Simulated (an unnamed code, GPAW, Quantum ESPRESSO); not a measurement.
# ZrSi2: valence-band photoemission

What would valence photoemission of ZrSi2 look like, and what sets its shape?

Main program and level: unnamed code, Quantum ESPRESSO 7.5 and GPAW 26.7.0; DFT, PBE, plane-wave PAW, default files, scalar-relativistic, in the first sound run; inputs show where later runs differ.

The database entry behind the starting cell differs from later determinations by our own check (a about 0.3 % long), so it need not match the best structure at ambient conditions.

## (1) The starting structure

The structure is orthorhombic, space group Cmcm (No. 63). The conventional cell has a = 3.706 Å, b = 14.735 Å, c = 3.672 Å, α = 90.00°, β = 90.00°, γ = 90.00°. Nearest to Zr lie 10 Si at 2.72 to 2.97 Å. Nearest to Si lie 4 Si at 2.61 Å and 4 Zr at 2.81 to 2.83 Å. Nearest to Si lie 2 Si at 2.40 Å and 6 Zr at 2.72 to 2.97 Å. Farther neighbours are not listed.

## (2) Self-consistent run, DOS and bands

First the ground state, then the DOS by atom and shell, which the cross sections turn into spectra. The DOS is taken on a denser mesh than the density.

input.yaml reads:

```yaml
crystal:
  lattice:
    - [1.853, -7.3675, 0.0]
    - [1.853, 7.3675, 0.0]
    - [0.0, 0.0, 3.672]
  atoms:
    - { symbol: Zr, position: [0.1054, 0.8946, 0.25] }
    - { symbol: Zr, position: [0.8946, 0.1054, 0.75] }
    - { symbol: Si, position: [0.7504, 0.2496, 0.25] }
    - { symbol: Si, position: [0.2496, 0.7504, 0.75] }
    - { symbol: Si, position: [0.4478, 0.5522, 0.25] }
    - { symbol: Si, position: [0.5522, 0.4478, 0.75] }
kpoints:
  mp_grid: { grid: [10, 10, 10] }
  band_path:
    path:
      - [[0.0, 0.0, 0.0], [-0.5, 0.5, 0.0], [-0.265814, 0.734186, 0.0]]
      - [[0.265814, 0.265814, 0.0], [0.0, 0.0, 0.0], [0.0, 0.0, 0.5], [0.265814, 0.265814, 0.5]]
      - [[-0.265814, 0.734186, 0.5], [-0.5, 0.5, 0.5], [-0.5, 0.5, 0.0]]
      - [[0.0, 0.0, 0.0], [0.0, 0.5, 0.0], [0.0, 0.5, 0.5]]
    npoints: 10
scf:
  occupations: { method: fermi_dirac, width: 0.05 }
  n_extra_bands: 16
hamiltonian:
  xc: pbe
  pseudopotentials: { kind: paw }
output:
  forces: true
  stress: true
  dos:
    projected: true
    de: 0.05
    e_range: [-30, 12]
    nscf_kmesh: { grid: [16, 16, 16] }
  fatbands: true
  write_density: true
  write_potential: true
  elf: true
  volumetric_format: npy
```

On the command line:

```sh
dft run input.yaml --threads 4 --pin off --max-ram 8192MiB --backend cpu --events-out ev --progress --plain --runs-dir out
```

Numbers of over 12 decimals in the logs are rounded to 6 here.

What it wrote:

```text
basis.fft_grid_basis auto: the FFT boxes are laid along the combinations [[1, 1, 0], [0, 1, 0], [0, 0, 1]] of the cell's own vectors, 3.706, 7.597 and 3.672 Å long. The dense box has 25×54×25 points. Along the cell's own vectors, as sized, it would have 54×54×25, 2.16 times as many. Of the 8 symmetry operations that the crystal satisfies within crystal.symmetry.tolerance (time reversal apart; of a slab, those that ke [...]
scf.n_extra_bands = 16 over 20 filled bands (N_el = 40.0): the run solves 36 bands
Engine: dft, aarch64-unknown-linux-gnu
Pseudopotentials: kind: paw
Pseudopotential: Zr, paw, valence charge 12, recommended cutoff 420 eV (normal), Zr.paw
Pseudopotential: Si, paw, valence charge 4, recommended cutoff 420 eV (normal), Si.paw
Functional definition: PBE
  parameter kappa = 0.804
  parameter beta = 0.066725
  exchange = pbe_x(kappa = kappa, mu = beta*pi^2/3)
  correlation = pbe_c(beta = beta)
Crystal: 6 atoms, lattice volume = 100.260 Å³
Basis set: ecut = 420 eV, 1963 PW (Γ), FFT grids on a1+a2, a2, a3, exchange–correlation on 50×108×50 points (8 copies of the dense FFT grid, shifted against one another)
Bands: 36, of which v1, the nominal top of the filled ones, is band 20 counted from 1 (19 counted from 0)
Symmetry: 8 space group operations
Space group: Cmcm (ITA 63), of the structure as read, at distance tolerance 4.6e-5 Å
k-points: 186 of 1000
Non-local potential: Zr, projectors of the file, l = 0: 3, l = 1: 2, l = 2: 2, l = 3: 2
Non-local potential: Si, projectors of the file, l = 0: 2, l = 1: 2, l = 2: 2
PAW form: soft (Blöchl's): semilocal exchange-correlation on the pseudo side does not see the compensation charge
PAW one-centre angular grid: Zr, 590 points (default); XC on 64 Gauss nodes
PAW one-centre angular grid: Si, 110 points (default); XC on 64 Gauss nodes
Initial density: superposition of atomic densities (neutral atoms: chi_scale 0, normalization atom), corrected by the library's trained network
Initial wavefunctions: pseudopotential atomic-orbital guess
Functional: x = pbe(κ = 0.804, μ = 0.219515), c = pbe(β = 0.066725)
SCF iter   1: F=—  HF=-10914.900784 eV  |F-HF|=—  |Δ(HF+E_count)|=         —  Δρ=2.83e-3  dr2=9.53e-3  ethr=1.77e-3  ⟨swp⟩=5.1  Hψ=30252  notcnv=0  defer=344
preconditioner: auto → Kerker (q_TF=auto, 2.341 Å⁻¹)  [metal: Δε(μ)=0.016 eV  Ē_g=8.879 eV  σ=0.050 eV  W_gap=0.08  n_scr=18 (ndim 8)  ℏωp=18.2 eV  f_vac=0.000  D(μ)=1.30/eV (n_scr^D=2)]
SCF iter   2: F=—  HF=-10914.900830 eV  |F-HF|=—  |Δ(HF+E_count)|=   4.65e-5  Δρ=1.48e-3  dr2=2.14e-3  ethr=2.38e-5  ⟨swp⟩=1.1  Hψ=8212  notcnv=0  defer=924
SCF iter   3: F=—  HF=-10914.901256 eV  |F-HF|=—  |Δ(HF+E_count)|=   4.26e-4  Δρ=3.20e-4  dr2=1.09e-4  ethr=5.35e-6  ⟨swp⟩=2.6  Hψ=7255  notcnv=0  defer=924
SCF iter   4: F=—  HF=-10914.901264 eV  |F-HF|=—  |Δ(HF+E_count)|=   7.86e-6  Δρ=5.07e-5  dr2=6.28e-6  ethr=2.72e-7  ⟨swp⟩=2.6  Hψ=9037  notcnv=0  defer=924
SCF iter   5: F=—  HF=-10914.901254 eV  |F-HF|=—  |Δ(HF+E_count)|=   1.02e-5  Δρ=1.65e-5  dr2=3.54e-7  ethr=1.57e-8  ⟨swp⟩=2.2  Hψ=7530  notcnv=0  defer=924
SCF iter   6: F=-10914.901254 eV  HF=-10914.901254 eV  |F-HF|=3.28e-9  |Δ(HF+E_count)|=   1.48e-8  Δρ=2.44e-6  dr2=9.77e-9  ethr=2.50e-10  ⟨swp⟩=12.6  Hψ=42641  notcnv=0
SCF 1 converged in 6 iterations: F = -10914.901254 eV  dr2 = 9.77e-9
  greatest PAW one-centre occupation: 0.996 electrons in one spin orbital (limit 2), on the Zr atom at site 1 (counted from 0), in its partial waves of l = 0
NSCF: frozen V_eff on 94 k-points
NSCF: frozen V_eff on 657 k-points
SCF converged after 6 iterations
Free energy (F): -10914.901254 eV
Harris-Foulkes:  -10914.901254 eV  (|F-HF|=3.28e-9)
Internal energy: -10914.890477 eV  (E = F + TS)
E sigma→0 (E₀):  -10914.895865 eV
Entropy (-TS):   -0.010777 eV (-1.796 meV/atom)
Fermi energy:    12.681044 eV
--- Per-component energies (eV) ---
  E_band       = -123.924306
  E_kinetic    = 836.503992
  E_local      = -1526.109307  (includes V_loc(G=0)·N_el)
  E_nonlocal   = 261.459900
  E_hartree    = 525.662098
  E_xc         = -550.039852
  E_vxc        = -577.049733  (∫ρ·V_xc dr)
  E_paw        = -7958.638983  (= ΣΔE_a)
  E_vpaw       = -170.051932  (= ΣTr[D̂ρ^β])
  E_aug_tail   = 0.000074  (compensation charges beyond the density's cutoff)
  E_ewald      = -2503.728399
  E_smearing   = -0.010777  (= −TS)
  E_closure    = 0.000000  (closes the sum)
  Σ components = -10914.901254   (vs F -10914.901254, Δ=0.00e0)
--- Forces (eV/Å), atoms counted from 1 ---
  atom   1  Zr     0.00000000     0.04530926     0.00000000
  atom   2  Zr     0.00000000    -0.04530926    -0.00000000
  atom   3  Si     0.00000000     0.09179197     0.00000000
  atom   4  Si     0.00000000    -0.09179197    -0.00000000
  atom   5  Si     0.00000000     0.18494729     0.00000000
  atom   6  Si     0.00000000    -0.18494729     0.00000000
  max |Σ_I F_I| component: 0.00e0 eV/Å
--- Stress (GPa, compression-positive) ---
        0.042047       0.000000       0.000000
        0.000000       1.351039       0.000000
        0.000000       0.000000       1.006447
  P = ⅓ Tr σ = 0.7998 GPa (7.998 kbar)
--- Band table (eV; the first three rows and the last of 186) ---
  k-point 0: bands = [... 16 lower, 10.2461, 10.3081, 10.3464, 12.5865, 13.7988, 14.0769, 14.0847, 14.2904, ... 12 higher]
  k-point 1: bands = [... 16 lower, 10.3350, 10.4592, 10.9019, 13.0268, 13.2185, 13.6064, 13.8166, 14.4968, ... 12 higher]
  k-point 2: bands = [... 16 lower, 10.3763, 10.6234, 11.6137, 12.4545, 12.9435, 13.3683, 13.8090, 14.5265, ... 12 higher]
  k-point 185: bands = [... 16 lower, 10.4717, 10.4717, 11.7680, 11.7680, 12.7171, 12.7171, 14.9673, 14.9673, ... 12 higher]
```

Run time: 30 s. Hardware: 4 threads of Arm Neoverse V2, shared host; peak memory 1.4 GiB.

Reading the cycles: dr2 is the Hartree energy of the density residual (eV), the measure of convergence; HF is the Harris–Foulkes estimate of the energy, which meets the free energy F at convergence.

Numbers from this step:

```yaml
free_energy: -10914.9013 eV
energy_at_zero_smearing: -10914.8959 eV
smearing_term_ts: 0.01078 eV
fermi_energy: 12.68 eV
symmetry_operations: 8
pressure: 0.7998 GPa
zero_of_energy: Fermi level
share_of_occupied_states_in_no_projected_shell: 0.008 of the occupied states in the window
dos_at_the_fermi_level: 1.268 states/eV/cell
```

Electronic bands along the path, in eV, zero at the Fermi level; # counts the bands kept:

| point | #9 | #10 | #11 | #12 | #13 | #14 | #15 | #16 |
| --- | --- | --- | --- | --- | --- | --- | --- | --- |
| Γ | -2.45 | -2.38 | -2.35 | -0.11 | 1.11 | 1.38 | 1.39 | 1.60 |
| halfway | -2.46 | -2.18 | -1.61 | -0.10 | 1.06 | 1.42 | 1.51 | 1.66 |
| Y | -2.63 | -1.96 | -1.46 | 0.31 | 1.02 | 1.12 | 1.46 | 1.72 |
| halfway | -2.23 | -1.59 | -0.54 | 0.10 | 0.14 | 0.17 | 0.82 | 1.94 |
| C0 | -1.58 | -1.48 | -0.94 | -0.65 | -0.14 | 0.88 | 1.07 | 1.56 |
| jump to Σ0 | -1.58 | -1.48 | -0.94 | -0.65 | -0.14 | 0.88 | 1.07 | 1.56 |
| halfway | -2.26 | -2.24 | -1.57 | -0.42 | 0.48 | 0.87 | 1.22 | 1.58 |
| Γ | -2.45 | -2.38 | -2.35 | -0.11 | 1.11 | 1.38 | 1.39 | 1.60 |
| halfway | -2.25 | -2.02 | -0.71 | -0.52 | -0.01 | 0.55 | 1.50 | 1.73 |
| Z | -1.91 | -1.91 | -0.07 | -0.07 | 0.10 | 0.10 | 1.51 | 1.51 |
| halfway | -3.02 | -3.02 | -1.80 | -1.80 | 0.56 | 0.56 | 3.10 | 3.10 |
| A0 | -3.26 | -3.26 | -2.15 | -2.15 | 2.09 | 2.09 | 2.94 | 2.94 |
| jump to E0 | -3.26 | -3.26 | -2.15 | -2.15 | 2.09 | 2.09 | 2.94 | 2.94 |
| halfway | -2.77 | -2.77 | -2.53 | -2.53 | 1.86 | 1.86 | 2.20 | 2.20 |
| T | -2.22 | -2.22 | -0.92 | -0.92 | 0.03 | 0.03 | 2.27 | 2.27 |
| halfway | -2.13 | -1.78 | -1.01 | -0.97 | 0.78 | 1.01 | 1.07 | 1.89 |
| Y | -2.63 | -1.96 | -1.46 | 0.31 | 1.02 | 1.12 | 1.46 | 1.72 |
| jump to Γ | -2.45 | -2.38 | -2.35 | -0.11 | 1.11 | 1.38 | 1.39 | 1.60 |
| halfway | -2.28 | -1.76 | -1.62 | -0.28 | 0.60 | 0.81 | 0.92 | 1.64 |
| S | -1.84 | -1.47 | -0.87 | -0.46 | -0.46 | 0.86 | 0.93 | 2.08 |
| halfway | -3.08 | -2.86 | -2.04 | -1.87 | 0.89 | 1.43 | 2.12 | 2.78 |
| R | -3.27 | -3.27 | -2.13 | -2.13 | 2.16 | 2.16 | 3.09 | 3.09 |

Of the projections kept (Zr s, Zr d, Si s, Si p, not projected), the largest for each band there; the rest of the weight can lie on other orbitals:

| point | #9 | #10 | #11 | #12 | #13 | #14 | #15 | #16 |
| --- | --- | --- | --- | --- | --- | --- | --- | --- |
| Γ | Si p 0.50 | Zr d 0.80 | Si p 0.97 | Si s 0.49 | Zr d 0.94 | Zr d 0.89 | not projected 0.39 | Zr d 0.97 |
| Y | Si p 0.80 | Si p 0.92 | Zr d 0.59 | Si s 0.47 | Zr d 0.94 | Zr d 0.93 | Zr d 0.67 | Zr d 0.98 |
| C0 | Zr d 0.60 | Zr d 0.51 | Zr d 0.79 | Zr d 0.59 | Zr d 0.53 | Si s 0.34 | Si p 0.78 | Si p 0.49 |
| Σ0 | Zr d 0.60 | Zr d 0.51 | Zr d 0.79 | Zr d 0.59 | Zr d 0.53 | Si s 0.34 | Si p 0.78 | Si p 0.49 |
| Γ | Si p 0.50 | Zr d 0.80 | Si p 0.97 | Si s 0.49 | Zr d 0.94 | Zr d 0.89 | not projected 0.39 | Zr d 0.97 |
| Z | Zr d 0.67 | Zr d 0.67 | Si p 0.53 | Si p 0.53 | Si p 0.67 | Si p 0.67 | Zr d 0.49 | Zr d 0.49 |

The DOS has structure finer than the step of the table below, so its rows give means over 2 eV, whole bins alone (the curve runs from -28.5 to 6.58 eV). Peaks (eV: height): total -26.8: 44.9, -2.1: 6.48, 3.1: 6.16; Si 3p -5.1: 1.72, -2.8: 3.65, -2.1: 3.37, 4.9: 1.63; Zr 4d -2.1: 2.76, 0.8: 1.80, 3.1: 3.62, 4.5: 1.76; Si 3s -10.5: 1.23, -7.3: 1.06, -5.1: 0.386, 3.5: 0.572; Zr 5s -11.0: 0.203, -5.1: 0.216, 4.0: 0.443, 4.6: 0.511.

* holds the states left over by the projection beside any projected weight of its own. The DOS by E, zero at the Fermi level; means over each step; values in states/eV/cell:

| E (eV) | total | Si 3p | Zr 4d | Si 3s | Zr 5s | Zr 5p* | Zr 4p |
| --- | --- | --- | --- | --- | --- | --- | --- |
| -26 | 4.67 | 0.0880 | 0.00493 | 0.0140 | 0.00425 | 0 | 4.56 |
| -24 | 0 | 0 | 0 | 0 | 0 | 0 | 0 |
| -22 | 0 | 0 | 0 | 0 | 0 | 0 | 0 |
| -20 | 0 | 0 | 0 | 0 | 0 | 0 | 0 |
| -18 | 0 | 0 | 0 | 0 | 0 | 0 | 0 |
| -16 | 0 | 0 | 0 | 0 | 0 | 0 | 0 |
| -14 | 0 | 0 | 0 | 0 | 0 | 0 | 0 |
| -12 | 0.323 | 0.0395 | 0.00523 | 0.179 | 0.0951 | 0.00471 | 0 |
| -10 | 1.43 | 0.342 | 0.136 | 0.804 | 0.111 | 0.0338 | 0 |
| -8 | 1.34 | 0.387 | 0.218 | 0.676 | 0.0378 | 0.0228 | 0 |
| -6 | 1.39 | 0.630 | 0.246 | 0.409 | 0.0802 | 0.0218 | 0 |
| -4 | 2.85 | 1.74 | 0.693 | 0.231 | 0.112 | 0.0693 | 0 |
| -2 | 4.05 | 2.01 | 1.78 | 0.120 | 0.0300 | 0.114 | 0 |
| 0 | 1.92 | 0.614 | 1.05 | 0.133 | 0.0172 | 0.0984 | 0 |
| 2 | 4.07 | 0.999 | 2.11 | 0.428 | 0.145 | 0.390 | 0 |
| 4 | 4.78 | 1.27 | 2.10 | 0.454 | 0.369 | 0.589 | 0 |

Simulated valence spectra by photon energy, shown to 13 eV, since a deeper line would dwarf them at some energies; the 100 % can be that line's tail at the edge; this run's widths, added to any smearing of the DOS itself: Gaussian 0.45 eV, Lorentzian 0.2 eV. Intensity against binding energy, zero at the Fermi level; values in % of the maximum within 13 eV:

| binding energy (eV) | 21.2 eV | 150 eV | 1486.7 eV | 5414.7 eV | 9251.7 eV |
| --- | --- | --- | --- | --- | --- |
| -1.0 | 1.33 | 1.29 | 1.50 | 1.23 | 0.907 |
| -0.5 | 2.94 | 2.53 | 3.05 | 2.23 | 1.55 |
| 0.0 | 15.3 | 11.4 | 14.6 | 9.46 | 6.05 |
| 0.5 | 32.1 | 25.1 | 30.7 | 19.5 | 12.3 |
| 1.0 | 49.9 | 39.2 | 47.7 | 30.0 | 18.7 |
| 1.5 | 72.0 | 61.2 | 69.7 | 43.8 | 27.5 |
| 2.0 | 98.6 | 95.1 | 97.9 | 61.7 | 39.1 |
| 2.5 | 89.2 | 97.5 | 92.9 | 62.0 | 41.5 |
| 3.0 | 71.3 | 94.6 | 81.6 | 61.2 | 44.9 |
| 3.5 | 45.5 | 71.8 | 58.8 | 51.9 | 42.2 |
| 4.0 | 34.5 | 60.1 | 49.6 | 50.8 | 44.7 |
| 4.5 | 24.4 | 47.9 | 39.8 | 45.9 | 42.2 |
| 5.0 | 21.9 | 48.1 | 40.1 | 50.7 | 48.3 |
| 5.5 | 14.4 | 34.3 | 30.1 | 40.9 | 39.1 |
| 6.0 | 11.0 | 27.4 | 30.0 | 46.3 | 44.6 |
| 6.5 | 12.4 | 29.1 | 36.7 | 58.4 | 55.6 |
| 7.0 | 15.8 | 39.3 | 50.3 | 81.3 | 77.6 |
| 7.5 | 14.4 | 38.6 | 49.4 | 81.0 | 77.3 |
| 8.0 | 10.9 | 31.2 | 39.1 | 64.1 | 61.0 |
| 8.5 | 10.2 | 30.5 | 38.1 | 63.2 | 60.3 |
| 9.0 | 9.80 | 31.1 | 39.3 | 66.7 | 64.3 |
| 9.5 | 9.52 | 33.9 | 43.3 | 76.0 | 74.0 |
| 10.0 | 9.00 | 36.9 | 48.4 | 88.2 | 86.9 |
| 10.5 | 7.60 | 37.9 | 51.8 | 99.1 | 99.3 |
| 11.0 | 3.34 | 24.4 | 34.4 | 71.1 | 73.9 |
| 11.5 | - | 14.2 | 21.1 | 46.7 | 50.1 |
| 12.0 | - | 6.34 | 9.97 | 22.7 | 24.6 |
| 12.5 | - | 1.57 | 2.51 | 5.22 | 5.42 |

Maxima picked by a test of local sharpness, so broad peaks and shoulders can be missing; peaks within 0.45 eV of a curve's cut are left out. Valence peaks, by row:

| photon energy (eV) | binding energy (eV) | height (% of the maximum within 13 eV) | main shell | its share (%) |
| --- | --- | --- | --- | --- |
| 21.2 | 7.15 | 16.11 | Zr 4d | 86.45 |
| 21.2 | 2.1 | 100 | Zr 4d | 96.28 |
| 150 | 26.9 | 424.7 | Zr 4p | 97.54 |
| 150 | 10.35 | 39.12 | Si 3s | 71.25 |
| 150 | 7.2 | 41.48 | Si 3s | 59.1 |
| 150 | 5 | 48.22 | Si 3p | 62.36 |
| 150 | 2.75 | 99.53 | Si 3p | 60.09 |
| 150 | 2.2 | 100 | Si 3p | 55.24 |
| 1487 | 26.9 | 3054 | Zr 4p | 99.8 |
| 1487 | 10.4 | 52.87 | Si 3s | 81.17 |
| 1487 | 8.45 | 38.14 | Si 3s | 73.58 |
| 1487 | 7.2 | 53.19 | Si 3s | 70.75 |
| 1487 | 5 | 40.21 | Zr 4d | 39.73 |
| 1487 | 2.1 | 100 | Zr 4d | 79.17 |
| 5415 | 26.9 | 6140 | Zr 4p | 99.85 |
| 5415 | 10.45 | 100 | Si 3s | 84.4 |
| 5415 | 7.25 | 86.97 | Si 3s | 85.69 |
| 5415 | 5.05 | 51.06 | Si 3s | 52.86 |
| 5415 | 2.8 | 63.48 | Zr 4d | 51.2 |
| 5415 | 2.15 | 63.48 | Zr 4d | 63.62 |
| 9252 | 26.9 | 5328 | Zr 4p | 99.84 |
| 9252 | 10.45 | 100 | Si 3s | 82.24 |
| 9252 | 7.25 | 83.11 | Si 3s | 87.38 |
| 9252 | 5.05 | 48.66 | Si 3s | 54.05 |
| 9252 | 3.95 | 44.97 | Si 3s | 47.64 |
| 9252 | 2.9 | 45.1 | Si 3s | 39.4 |

The intensity has structure finer than the step of the table below, so its rows give means over 1 eV, whole bins alone (the curve runs from -28.5 to 1.38 eV). Peaks (eV: height): Zr L-beta2 -2.2: 99.9; Si K-beta -2.8: 99.9; Si K-beta, E along x -2.8: 133; Si K-beta, E along y -2.1: 130; Si K-beta, E along z -26.9: 11.1, -3.4: 82.5.

Shapes are the site's partial DOS without matrix elements, which overweights lines from ligand s bands. Intensity against emission energy less the core level's binding energy, zero at the Fermi level; means over each step; values in % of the unpolarised maximum:

| emission energy less the core level's binding energy (eV) | Zr L-beta2 | Si K-beta | Si K-beta, E along x | Si K-beta, E along y | Si K-beta, E along z | Si L2,3 |
| --- | --- | --- | --- | --- | --- | --- |
| -28 | 0.387 | 0.946 | 0.988 | 0.949 | 0.899 | 0.0161 |
| -27 | 0.615 | 7.30 | 7.68 | 7.29 | 6.92 | 4.45 |
| -26 | 0.459 | 1.27 | 1.32 | 1.25 | 1.23 | 0.0198 |
| -25 | 0.359 | 0.305 | 0.316 | 0.304 | 0.297 | 0.00637 |
| -24 | 0.355 | 0.184 | 0.188 | 0.183 | 0.182 | 0.00524 |
| -23 | 0.379 | 0.152 | 0.154 | 0.150 | 0.152 | 0.00531 |
| -22 | 0.415 | 0.146 | 0.146 | 0.143 | 0.148 | 0.00582 |
| -21 | 0.463 | 0.151 | 0.150 | 0.148 | 0.154 | 0.00664 |
| -20 | 0.523 | 0.163 | 0.161 | 0.159 | 0.169 | 0.00780 |
| -19 | 0.597 | 0.183 | 0.179 | 0.177 | 0.192 | 0.00940 |
| -18 | 0.692 | 0.210 | 0.204 | 0.202 | 0.223 | 0.0116 |
| -17 | 0.814 | 0.247 | 0.239 | 0.236 | 0.267 | 0.0149 |
| -16 | 0.978 | 0.301 | 0.288 | 0.285 | 0.330 | 0.0200 |
| -15 | 1.21 | 0.381 | 0.359 | 0.357 | 0.426 | 0.0287 |
| -14 | 1.55 | 0.513 | 0.474 | 0.477 | 0.589 | 0.0463 |
| -13 | 2.15 | 0.798 | 0.708 | 0.743 | 0.942 | 0.101 |
| -12 | 3.44 | 2.24 | 1.84 | 2.22 | 2.67 | 12.9 |
| -11 | 6.56 | 7.92 | 5.73 | 8.40 | 9.62 | 56.4 |
| -10 | 10.9 | 14.0 | 10.8 | 10.8 | 20.4 | 77.3 |
| -9 | 14.0 | 14.9 | 13.8 | 6.22 | 24.5 | 57.0 |
| -8 | 17.4 | 16.0 | 14.6 | 7.79 | 25.5 | 56.4 |
| -7 | 21.1 | 18.0 | 14.2 | 17.5 | 22.1 | 68.1 |
| -6 | 24.3 | 23.6 | 24.5 | 22.6 | 23.6 | 32.2 |
| -5 | 35.0 | 48.3 | 51.6 | 47.6 | 45.7 | 24.4 |
| -4 | 54.4 | 66.2 | 66.4 | 66.0 | 66.3 | 20.9 |
| -3 | 84.0 | 93.2 | 116 | 90.6 | 72.8 | 18.1 |
| -2 | 96.5 | 78.5 | 72.6 | 110 | 53.4 | 10.4 |
| -1 | 68.9 | 32.5 | 30.0 | 41.4 | 26.0 | 5.33 |
| 0 | 34.6 | 10.6 | 9.34 | 12.1 | 10.1 | 1.38 |

Table of broadened DOS, unweighted empty DOS by E, zero at the Fermi level; read off at these points:

E (eV), broadened DOS, unweighted empty DOS (states/eV/cell) and a bar:
```
    -0.93       0.00 
    -0.72       0.00 
    -0.42       0.04 
    -0.23       0.26 #
    -0.03       0.92 #####
     0.07       1.39 ########
     0.28       2.24 ############
     0.47       2.70 ###############
     0.78       2.88 ################
     0.97       2.84 ###############
     1.18       2.88 ################
     1.48       3.41 ##################
     1.68       3.93 #####################
     1.98       4.40 ########################
     2.17       4.39 ########################
     2.38       4.33 #######################
     2.67       4.75 ##########################
     2.88       5.23 ############################
     3.08       5.54 ##############################
     3.17       5.55 ##############################
     3.38       5.32 #############################
     3.58       4.98 ###########################
     3.88       4.63 #########################
     4.08       4.39 ########################
     4.28       4.19 #######################
     4.58       4.46 ########################
     4.78       4.55 #########################
     4.97       4.39 ########################
     5.28       3.98 ######################
     5.47       3.81 #####################
     5.78       3.82 #####################
     5.97       3.76 ####################
```

ELF in the bc plane of the conventional cell at fractional x = 0.000, with atoms of Zr and Si within 0.2 Å of it. It is the smooth field of the valence electrons, not physical close to the nuclei.

Values, 6 rows by 16 columns, each cell a mean:
```
0.23 0.17 0.39 0.64 0.49 0.56 0.47 0.62 0.52 0.62 0.32 0.25 0.43 0.42 0.68 0.29
0.29 0.27 0.56 0.57 0.48 0.66 0.32 0.48 0.33 0.51 0.30 0.11 0.24 0.48 0.49 0.40
0.19 0.20 0.33 0.67 0.52 0.48 0.55 0.68 0.62 0.67 0.34 0.35 0.54 0.38 0.62 0.23
0.22 0.66 0.50 0.40 0.30 0.24 0.63 0.49 0.63 0.50 0.50 0.55 0.58 0.49 0.17 0.22
0.30 0.53 0.55 0.23 0.14 0.20 0.55 0.31 0.50 0.33 0.58 0.55 0.49 0.65 0.27 0.31
0.19 0.59 0.43 0.50 0.39 0.29 0.65 0.60 0.68 0.59 0.45 0.53 0.63 0.42 0.22 0.19
```
Columns run along b (14.7 Å), rows up along c (3.7 Å), edges of the conventional cell, whose origin can differ from the input's. Atoms in or near the plane, at fractional coordinates: Zr at (0.89, 0.75), Zr at (0.11, 0.25), Si at (0.25, 0.75), Si at (0.75, 0.25), Si at (0.55, 0.75), Si at (0.45, 0.25).

(Part 1 of 8 ends here.)

[Logs are printed without paths, hosts, clocks, repeated set-up lines and the standing remarks that a program may print on its own settings, such as how far it seeks lower states.]

[Hosts, paths, dates, database ids (printed as entryN), source tags and the programs' standing remarks are cut or masked in the printed files.]

[Maps of the electrostatic potential energy from the unnamed code leave out the sawtooth potential of an applied field or a dipole correction, so their vacuum need not be flat; work functions include it.]

[Peak lists hold at most the 14 tallest peaks of each spectrum; further lines can be left out.]
